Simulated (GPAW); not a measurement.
Entries from a set of simulations; values are calculated unless marked as measured.

**Quasiparticle gap of BP (honeycomb monolayer) in GPAW**

The cell holds 2 atoms: 1 B and 1 P. Cell: a = 3.216 Å, b = 3.216 Å, c = 11.400 Å, α = 90.0°, β = 90.0°, γ = 120.0°. Vacuum lies along c.

```
method               : DFT, PBE, plane waves, PAW (and 1 further level or step)
program              : GPAW 26.7.0
settings of one run  : cutoff 700 eV, GPAW PAW setups 1.2.1 data release, 9×9×1 k-mesh
cost                 : 5 runs, 4.4 min in all on 8 MPI ranks of AMD EPYC 7R43, shared host (the runs of this entry)
notes                : Values taken over the cell’s volume include its vacuum. The start is a generated structure, not a measured one. Bands and cutoff are finite, so the gap is not at the basis limit. The miss can reach some tenths of an eV and take either sign; the mesh is an error of its own.
PBE gap              : 0.90 eV, direct
G0W0 gap on the mesh : 1.73 eV
GW settings          : 12×12×1 mesh, 107 bands, screening to 60 eV, full frequency, Hilbert transform
known limits         : not at the basis limit
```

G0W0 moves the gap on the mesh from 0.90 eV to 1.73 eV (+0.83 eV), with Z of 0.69 and 0.68 at the edges. Only 2 of the mesh's irreducible points were corrected, so a valley elsewhere could overtake.

[Paths, hosts, dates, memory and timing lines, banners, echoed tables and standing remarks are left out of the program output.]

[Logs are printed without paths, hosts, clocks, repeated set-up lines and the standing remarks that a program may print on its own settings, such as how far it seeks lower states.]

[Runs of the session that timed out or met a known fault of the program may be left out.]

[Hosts, paths, dates, database ids (printed as entryN), source tags and the programs' standing remarks are cut or masked in the printed files.]
